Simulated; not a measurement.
# WS2/WSe2 (heterobilayer): band gap by G0W0 on PBE, part 2 of 2

How far does one-shot GW move the PBE gap of WS2/WSe2 (heterobilayer)?

PBE, then G0W0 on it, plane waves, PAW. Known limits of the many-body steps: finite bands, screening cutoff and k mesh; no spin-orbit coupling in G0W0.

So far. Step 2 (Relaxing the structure): The program's warnings for this run: band table not solved further. Step 3 (Bands along the symmetry lines): Over mesh and path the gap is 1.027 eV, from k = Γ to k = (0.333, 0.333, 0.000). The least direct gap found is 1.044 eV, at k = (0.333, 0.333, 0.000). The program's warnings for this run: xc potential rough in thin density.

In doubt: masses and optical values from hybrid runs of this build are listed as unsure (in some of the runs), which bears on the screening that GW takes from such a start.

### 4. G0W0 on the 9×9×1 mesh

G0W0 replaces the xc potential by a self-energy built once from the orbitals of the start. Levels are corrected in the window of bands that the input names, at points of the mesh.

This step: G0W0 on PBE, plane waves, PAW.

input.yaml reads:

```yaml
crystal:
  lattice:
    - [3.2190022178, 0.0, 0.0]
    - [-1.6095011089, 2.7877376955, 0.0]
    - [0.0, 0.0, 42.2]
  atoms:
    - { symbol: W, position: [0.3333333333, 0.6666666667, 0.4245745955] }
    - { symbol: S, position: [0.6666666667, 0.3333333333, 0.4613509029] }
    - { symbol: S, position: [0.6666666667, 0.3333333333, 0.3877223768] }
    - { symbol: W, position: [0.6666666667, 0.3333333333, 0.5717748791] }
    - { symbol: Se, position: [0.0, 0.0, 0.6122776232] }
    - { symbol: Se, position: [0.0, 0.0, 0.5313146296] }
  periodic: [true, true, false]
kpoints:
  mp_grid: { grid: [9, 9, 1] }
hamiltonian:
  xc: pbe
  pseudopotentials: { kind: paw, paw: { folder: "./paw" } }
scf:
  occupations: { method: fixed }
  convergence: { dr2_threshold: 1.0e-10 }
gw:
  n_empty_bands: 734
  ecut_chi: 90.0
  qp_bands: [v2, c2]
  qp_kpoints: band_edges
  screening: { model: contour_deformation }
```

The run is started by

```
dft run input.yaml --threads 3 --pin off --max-ram 92160MiB --backend cuda --events-out ev --progress --plain --runs-dir out --devices 1 --max-vram 13GiB
```

Numbers of over 12 decimals in the logs are rounded to 6 here.

The log of the run:

```text
GPUs: using 1 of 1 available (devices: 1).
[...]
GPU FFT provider: cuFFT
GPU libraries: cuBLAS 13.8.2, cuFFT 12.4.0, cuSOLVER 12.3.4
Crystal: 6 atoms, lattice volume = 378.692 Å³
Basis set: ecut = 420 eV, 7521 PW (Γ)
Bands: 44, of which v1, the nominal top of the filled ones, is band 36 counted from 1 (35 counted from 0)
Symmetry: 6 space group operations
[...]
k-points: 12 of 81 (time reversal used)
[...]
GPU buffer pool allocated for 165888 grid points (all kernels)
[...]
SCF iter   1: F=—  HF=-33518.855689 eV  |F-HF|=—  |Δ(HF+E_count)|=         —  Δρ=2.24e-2  dr2=2.64e0  ethr=3.10e-3  ⟨swp⟩=6.9  Hψ=2572  notcnv=0  defer=62
[...]
SCF iter  16: F=-33518.143309 eV  HF=-33518.143309 eV  |F-HF|=3.27e-10  |Δ(HF+E_count)|=  2.11e-10  Δρ=4.94e-8  dr2=4.17e-11  ethr=1.00e-12  ⟨swp⟩=19.1  Hψ=2846  notcnv=0
SCF 1 converged in 16 iterations: F = -33518.143309 eV  dr2 = 4.17e-11
[...]
the band table was solved once the SCF had ended and its energy, with any forces and stress, was formed, with the checks that follow a solve (3035 applications of the Hamiltonian). They found nothing against the state; the energy, forces and stress were not computed again (output.eigenvalues in the input reference)
[...]
G₀W₀ screening: q 1/12
[... further progress lines ...]
[...]
SCF converged after 16 iterations
Free energy (F): -33518.143309 eV
[...]
Internal energy: -33518.143309 eV  (E = F + TS)
E sigma→0 (E₀):  -33518.143309 eV
Fermi energy:    -5.061708 eV
[...]
--- Band table (eV; the first three rows and the last of 12) ---
  k-point 0: bands = [... 32 lower, -6.0508, -6.0508, -5.8560, -5.0617, -2.8991, -2.8991, -2.6978, -2.6978, ... 4 higher]
  k-point 1: bands = [... 32 lower, -6.3775, -6.1662, -5.8776, -5.3373, -3.0351, -2.9628, -2.8708, -2.5487, ... 4 higher]
  k-point 2: bands = [... 32 lower, -6.6624, -6.5377, -6.2764, -6.0081, -3.4464, -3.1570, -3.0294, -2.6450, ... 4 higher]
  k-point 11: bands = [... 32 lower, -7.8805, -7.6704, -5.6915, -5.0783, -4.0345, -3.1124, -2.5097, -2.3506, ... 4 higher]
--- G₀W₀: contour deformation, 7 samples at zero and on the imaginary axis and 2 off it, 81 q-points, 734 empty bands' worth ---
  eigenvalues of the whole cell's RPA ε∞ on this k-mesh (on a slab, of 1 + 4πα/V) = 1.2497, 5.0228, 5.0228; static W/v taken at q = 0 is 0.372200
  gw.qp_kpoints: band_edges: 9 of 12 stored k-points solved, in 1 pass; an edge of the gap read off the rows below is read off those points alone
    valence top: of the k-points left out ik 7 came nearest to being solved in a further pass, in band 36 (counted from 1, as in the quasiparticle table): it holds the edge there only if its correction is more favourable than any solved in that band by at least 0.641 eV; those differ by 0.212 eV
    conduction bottom: of the k-points left out ik 2 came nearest to being solved in a further pass, in band 37 (counted from 1, as in the quasiparticle table): it holds the edge there only if its correction is more favourable than any solved in that band by at least 0.505 eV; those differ by 0.170 eV
    ik  band        ε_KS         Σx   Σc(E_QP)       V_xc       Z   E_QP_lin       E_QP  E_QP is
     0    35     -5.8560   -18.1617     0.9545   -16.9309  0.7379    -6.1338    -6.1322  root
     0    36     -5.0617   -19.0907     0.5846   -18.3103  0.7450    -5.2581    -5.2575  root
     0    37     -2.8991   -13.6353    -4.0560   -18.2244  0.7417    -2.3589    -2.3660  root
     0    38     -2.8991   -13.6353    -4.0560   -18.2244  0.7417    -2.3589    -2.3660  root
     1    35     -5.8776   -18.4353     0.9837   -17.1838  0.7379    -6.1470    -6.1454  root
     1    36     -5.3373   -19.1130     0.7508   -18.1535  0.7440    -5.5467    -5.5460  root
     1    37     -3.0351   -13.3529    -3.9112   -17.7352  0.7378    -2.5584    -2.5639  root
     1    38     -2.9628   -13.7761    -4.0308   -18.3001  0.7423    -2.4638    -2.4696  root
     3    35     -6.4372   -18.4497     1.3635   -16.8030  0.7309    -6.7224    -6.7203  root
     3    36     -6.0307   -18.9956     1.5835   -17.0463  0.7470    -6.3995    -6.3965  root
     3    37     -3.2143   -15.2842    -4.1297   -19.9120  0.7310    -2.7098    -2.7162  root
     3    38     -3.2094   -13.7981    -3.9554   -18.1521  0.7404    -2.8070    -2.8107  root
     4    35     -6.2398   -17.9024     1.4204   -16.1149  0.7432    -6.6108    -6.6069  root
     4    36     -5.7895   -18.4045     1.5728   -16.4241  0.7537    -6.2007    -6.1972  root
     4    37     -3.0337   -16.3327    -4.4537   -21.3163  0.7246    -2.4956    -2.5038  root
     4    38     -2.6571   -15.1213    -4.5037   -20.0852  0.7199    -2.1892    -2.1970  root
     6    35     -6.5255   -18.9582     1.5112   -17.1214  0.7370    -6.8534    -6.8510  root
     6    36     -5.8877   -19.3261     1.2093   -17.8580  0.7388    -6.1479    -6.1464  root
     6    37     -3.6458   -13.3959    -3.5916   -17.3568  0.7489    -3.2738    -3.2765  root
     6    38     -3.3391   -13.9202    -3.8137   -18.1523  0.7430    -2.9169    -2.9208  root
     8    35     -6.2648   -18.5566     1.1270   -17.1504  0.7408    -6.5458    -6.5440  root
     8    36     -5.5462   -18.0717     1.0759   -16.6690  0.7489    -5.8751    -5.8730  root
     8    37     -3.1022   -16.3036    -4.2605   -21.0642  0.7251    -2.5950    -2.6022  root
     8    38     -2.5140   -15.7033    -4.4132   -20.5681  0.7220    -2.0563    -2.0625  root
     9    35     -6.4434   -19.2684     1.1555   -17.8829  0.7329    -6.6744    -6.6734  root
     9    36     -5.6986   -18.8353     1.0057   -17.5805  0.7396    -5.9489    -5.9477  root
     9    37     -3.5481   -13.6472    -3.6088   -17.6186  0.7482    -3.1829    -3.1855  root
     9    38     -3.0322   -13.8071    -3.7763   -17.9713  0.7418    -2.6408    -2.6443  root
    10    35     -6.0699   -18.8240     0.7403   -17.8751  0.7392    -6.2792    -6.2785  root
    10    36     -5.3999   -18.3055     0.7236   -17.3358  0.7440    -5.6471    -5.6460  root
    10    37     -3.4896   -15.8552    -3.8061   -20.1175  0.7341    -3.0285    -3.0334  root
    10    38     -2.8584   -15.1398    -3.9082   -19.4483  0.7381    -2.4539    -2.4581  root
    11    35     -5.6915   -18.8504     0.3884   -18.2847  0.7427    -5.8692    -5.8687  root
    11    36     -5.0783   -18.3621     0.4629   -17.6792  0.7454    -5.2990    -5.2983  root
    11    37     -4.0345   -15.7691    -3.4763   -19.6910  0.7422    -3.5852    -3.5889  root
    11    38     -3.1124   -15.7440    -3.7927   -19.9567  0.7396    -2.6888    -2.6924  root
```

The job ended after 3.1 min (1 × NVIDIA H100 80GB HBM3 (shared by 6 runs) with 3 threads of AMD EPYC 7R13 (Zen 3), shared host; peak memory 3.7 GiB; 4.8 min of CPU time).

This step gave:

```yaml
bands_summed: 770
plane_waves_in_the_screening_matrix: 791
q_points_in_the_mesh: 81
g0w0_gap_over_the_corrected_points: 1.669 eV
k_of_the_valence_top: 0, 0, 0
k_of_the_conduction_bottom: 0.3333, 0.3333, 0
starting_gap_on_the_mesh: 1.027 eV
z_at_the_valence_top: 0.7450
z_at_the_conduction_bottom: 0.7422
least_direct_g0w0_gap_over_the_corrected_points: 1.709 eV
```

Over 9 of 12 irreducible mesh points the G0W0 gap is 1.669 eV, from k = Γ to k = (0.333, 0.333, 0.000). The PBE gap of this run on the mesh is 1.027 eV. The two states that bound the G0W0 gap lie that far apart at the start, so the correction of the gap is 1.669 − 1.027 = +0.642 eV.

Labels follow the order of the start: v1 is the top filled band, c1 the lowest empty one; levels that stay degenerate share a row, the window can cut a multiplet, doubted levels are not marked in this list, bands outside the window were not corrected, and the list may be a part of the corrected levels. The levels before and after the correction (eV, zero at the valence-band top of each column):

```
           conduction bottom  valence top
Kohn-Sham               1.03         0.00
     G0W0               1.67         0.00
```

```
                        level  occupation  energy (eV)
Kohn-Sham                Γ v2           2       -0.794
Kohn-Sham                Γ v1           2        0.000
Kohn-Sham             Γ c1-c2           0        2.163
Kohn-Sham  (0.333 0.333 0) v2           2       -0.630
Kohn-Sham  (0.333 0.333 0) v1           2       -0.017
Kohn-Sham  (0.333 0.333 0) c1           0        1.027
Kohn-Sham  (0.333 0.333 0) c2           0        1.949
     G0W0                Γ v2           2       -0.875
     G0W0                Γ v1           2        0.000
     G0W0             Γ c1-c2           0        2.891
     G0W0  (0.333 0.333 0) v2           2       -0.611
     G0W0  (0.333 0.333 0) v1           2       -0.041
     G0W0  (0.333 0.333 0) c1           0        1.669
     G0W0  (0.333 0.333 0) c2           0        2.565
```

The parts of the quasiparticle energy for the two states that bound the G0W0 gap, in eV on the run's own scale (QP = start + Σx + Σc − Vxc, with Σc at the quasiparticle energy):

```
             edge                      k  band   start       Σx      Σc      Vxc      Z      QP
      valence top                      Γ    36  −5.062  −19.091   0.585  −18.310  0.745  −5.258
conduction bottom  (0.333, 0.333, 0.000)    37  −4.035  −15.769  −3.476  −19.691  0.742  −3.589
```

### 5. Spin-orbit coupling

This run has two-component orbitals with spin-orbit coupling.

This step: DFT, PBE with spin-orbit coupling, plane waves, PAW.

input.yaml, as its differences from that of step 4:

```diff
@@ -15,13 +15,17 @@
   mp_grid: { grid: [9, 9, 1] }
+  band_path:
+    path: [[0.0, 0.0, 0.0], [0.5, 0.0, 0.0], [0.3333333333, 0.3333333333, 0.0]]
+    npoints: 1
 hamiltonian:
   xc: pbe
-  pseudopotentials: { kind: paw, paw: { folder: "./paw" } }
+  pseudopotentials: { kind: paw_fr, paw: { folder: "./paw" } }
 scf:
-  occupations: { method: fixed }
-  convergence: { dr2_threshold: 1.0e-10 }
-gw:
-  n_empty_bands: 734
-  ecut_chi: 90.0
-  qp_bands: [v2, c2]
-  qp_kpoints: band_edges
-  screening: { model: contour_deformation }
+  occupations: { method: fermi_dirac, width: 0.02 }
+  n_extra_bands: 12
+magnetization:
+  noncollinear: true
+  spin_orbit: true
+output:
+  eigenvalues: true
+  forces: true
+  stress: true
```

The log of the run:

```text
[...]
GPUs: using 1 of 1 available (devices: 1).
[...]
non-collinear run that drives no moment, with spin-orbit: no starting moment large enough to seed its density (crystal.atoms[].spin), no starting occupations that ask for one, no magnetisation constraint and no magnetic field, so the semilocal B_xc is pinned to zero
[...]
GPU FFT provider: cuFFT
GPU libraries: cuBLAS 13.8.2, cuFFT 12.4.0, cuSOLVER 12.3.4
Crystal: 6 atoms, lattice volume = 378.692 Å³
Basis set: ecut = 420 eV, 7521 PW (Γ), exchange–correlation on 48×48×576 points (8 copies of the dense FFT grid, shifted against one another)
Bands: 84, of which v1, the nominal top of the filled ones, is band 72 counted from 1 (71 counted from 0)
Symmetry: 6 space group operations + 6 with time reversal
[...]
k-points: 12 of 81 (time reversal used)
Projection manifold: j_resolved (fully-relativistic pseudo-atomic orbitals)
[...]
GPU buffer pool allocated for 165888 grid points (all kernels)
[...]
SCF iter   1: F=—  HF=-33568.476580 eV  |F-HF|=—  |Δ(HF+E_count)|=         —  Δρ=2.30e-2  dr2=2.74e0  dr2_m=0.00e0 (ungated)  ethr=3.10e-3  |M|=0.00e0 ∫|m|=0.00e0 μB  |m|>n=0.0e0 m-floor=0.0e0 τ_xc=0.0e0  β_m=0.30  ⟨swp⟩=12.0  Hψ=6569  notcnv=0
[...]
spin=Noncollinear: Resta preconditioning applied to the charge; magnetization (m_x, m_y, m_z) channels mix plain (no charge-response kernel on spin).
[...]
Absolute magnetization: 0.0000 μB (∫|m|)
  site 0: m = (+0.0000, +0.0000, +0.0000) μB, |m| = 0.0000 μB  (R = 1.00 Å)
  site 1: m = (+0.0000, +0.0000, +0.0000) μB, |m| = 0.0000 μB  (R = 1.00 Å)
  site 2: m = (+0.0000, +0.0000, +0.0000) μB, |m| = 0.0000 μB  (R = 1.00 Å)
  site 3: m = (+0.0000, +0.0000, +0.0000) μB, |m| = 0.0000 μB  (R = 1.04 Å)
  site 4: m = (+0.0000, +0.0000, +0.0000) μB, |m| = 0.0000 μB  (R = 1.04 Å)
  site 5: m = (+0.0000, +0.0000, +0.0000) μB, |m| = 0.0000 μB  (R = 1.04 Å)
Free energy (F): -33567.716688 eV
[...]
Internal energy: -33567.716688 eV  (E = F + TS)
E sigma→0 (E₀):  -33567.716688 eV
Fermi energy:    -4.459608 eV
[...]
--- Forces (eV/Å), atoms counted from 1 ---
  atom   1  W     -0.00000000    -0.00000000    -0.08956224
  atom   2  S     -0.00000000     0.00000000    -0.02253263
  atom   3  S      0.00000000     0.00000000    -0.11366453
  atom   4  W     -0.00000000    -0.00000000     0.07921618
  atom   5  Se     0.00000000     0.00000000     0.14392569
  atom   6  Se     0.00000000     0.00000000     0.00260157
  max |Σ_I F_I| component: 1.60e-5 eV/Å
--- 2D stress c σ (N/m, compression-positive) ---
        4.280031       0.000000       0.000000
        0.000000       4.280031       0.000000
        0.000000       0.000000       0.000000
  P = ½ c Tr σ = 4.2800 N/m
--- Band table (eV; the first three rows and the last of 12) ---
  k-point 0: bands = [... 68 lower, -5.7473, -5.7473, -5.0191, -5.0191, -2.9682, -2.9682, -2.9184, -2.9184, ... 8 higher]
  k-point 1: bands = [... 68 lower, -5.8312, -5.7880, -5.3228, -5.2766, -3.1682, -3.1177, -2.9324, -2.8916, ... 8 higher]
  k-point 2: bands = [... 68 lower, -6.2507, -6.2503, -5.9532, -5.9443, -3.4855, -3.4849, -3.1909, -3.1604, ... 8 higher]
  k-point 11: bands = [... 68 lower, -5.8976, -5.4614, -5.2789, -4.8562, -4.0573, -4.0351, -3.2117, -3.1221, ... 8 higher]
[key lines of the parts left out:]
SCF converged after 12 iterations
Magnetization: |M| = 0.0000 μB,  M = (+0.0000, +0.0000, +0.0000) μB
```

Wall time 24 s (1 × NVIDIA H100 80GB HBM3 (shared by 6 runs) with 3 threads); peak memory 1.2 GiB; 12 s of CPU time.

This step gave:

```yaml
gap: 0.7989 eV
valence_top_at: K
conduction_bottom_at: K
least_direct_gap: 0.7989 eV
cell_height: 42.2 Å
thickness_between_outer_atoms: 9.476 Å
ionisation_potential_top_face: 4.765 eV
electron_affinity_top_face: 3.966 eV
```

Over mesh and listed points the gap is 0.799 eV, direct, at k = (0.333, 0.333, 0.000). PBE+SOC against PBE: 0.799 − 1.027 = −0.228 eV. Mesh, set of files and cutoff are the same, but the valence top lies at another k point, so this need not be the shift of one pair of states. The spin-orbit run sees mesh and listed points alone, so its gap is an upper bound: the coupling can move an edge off these points, the more so as this crystal has no centre of inversion, and the change over the zone, its sign included where it is small, is not known.

### 6. The runs together

Each gap is the least one over the points named; times are wall times on shared hosts, not benchmarks. A G0W0 time includes the run's own self-consistent start. Runs with listed points see these and the mesh alone, so an edge that moves elsewhere is missed. Rows marked * are further runs, not shown as steps, whose inputs differ from the G0W0 step on the same start in the columns given; solver thresholds can differ too.

```
    level   mesh       files, cutoff  bands summed, screening                           points  gap (eV)            valence top      conduction bottom  least direct gap (eV)     time
      PBE  9×9×1  soft_1 PAW, 420 eV                        -                    mesh and path     1.027                      Γ  (0.333, 0.333, 0.000)                  1.044     21 s
  PBE+SOC  9×9×1  soft_1 PAW, 420 eV                        -           mesh and listed points     0.799  (0.333, 0.333, 0.000)  (0.333, 0.333, 0.000)                  0.799     24 s
G0W0@PBE*  9×9×1  soft_1 PAW, 420 eV               340, 50 eV  9 of 12 irreducible mesh points     1.649                      Γ  (0.333, 0.333, 0.000)                  1.725     70 s
 G0W0@PBE  9×9×1  soft_1 PAW, 420 eV               770, 90 eV  9 of 12 irreducible mesh points     1.669                      Γ  (0.333, 0.333, 0.000)                  1.709  3.1 min
```

### 7. Summary of results

```
PBE gap over mesh and path                        : 1.027 eV, from k = Γ to k = (0.333, 0.333, 0.000)
G0W0@PBE gap over 9 of 12 irreducible mesh points : 1.669 eV, from k = Γ to k = (0.333, 0.333, 0.000)
PBE+SOC gap over mesh and listed points           : 0.799 eV
GW settings                                       : 9×9×1 mesh, 734 empty bands, screening to 90 eV
known limits                                      : finite bands, screening cutoff and k mesh; no spin-orbit coupling in G0W0
```

**Reading.** Over 9 of 12 irreducible mesh points the G0W0 gap is 1.669 eV, from k = Γ to k = (0.333, 0.333, 0.000). The PBE gap of this run on the mesh is 1.027 eV. The two states that bound the G0W0 gap lie that far apart at the start, so the correction of the gap is 1.669 − 1.027 = +0.642 eV. The valence state moves by −5.258 − (−5.062) = −0.196 eV and the conduction state by −3.589 − (−4.035) = +0.446 eV, on the run's own scale; with 340 bands the edge states move by +0.116 and +0.738 eV, so the split between the edges depends on the bands and cutoff. Both edges that PBE shows over mesh and path lie at k points where levels were corrected. Levels at other points were not corrected, so a lower G0W0 gap elsewhere in the zone is not ruled out. From 340 bands and 50 eV to 770 bands and 90 eV the gap moves by 1.669 − 1.649 = +0.020 eV; bands and screening cutoff rise together, so their parts are not told apart. Two runs can't test a law of convergence, so the limit is not known. G0W0 on other starts in this series, not shown as steps and not all at these settings: 1.806 eV on HSE06 (9×9×1, soft_1 PAW, 377 bands, 54 eV). PBE+SOC against PBE: 0.799 − 1.027 = −0.228 eV. Mesh, set of files and cutoff are the same, but the valence top lies at another k point, so this need not be the shift of one pair of states. The spin-orbit run sees mesh and listed points alone, so its gap is an upper bound: the coupling can move an edge off these points, the more so as this crystal has no centre of inversion, and the change over the zone, its sign included where it is small, is not known. What spin-orbit coupling does to the G0W0 levels was not computed, so no sum with the G0W0 gap is formed. The G0W0 runs are scalar-relativistic. No pair of G0W0 runs that differ in the mesh alone is shown (9×9×1 is a supercell whose nearest images lie 29 Å apart), so the error from the mesh is not known here. G0W0 is shown with one set of atomic data (soft_1 PAW), so the error from the files is not known here.

[Paths, hosts, dates, memory and timing lines, banners, echoed tables and standing remarks are left out of the program output.]

[Logs are printed without paths, hosts, clocks, repeated set-up lines and the standing remarks that a program may print on its own settings, such as how far it seeks lower states.]

[Runs of the session that timed out or met a known fault of the program may be left out.]

[Cells called generated may have been cut or substituted from an entry of the Crystallography Open Database or the Materials Project.]

[Hosts, paths, dates, database ids (printed as entryN), source tags and the programs' standing remarks are cut or masked in the printed files.]
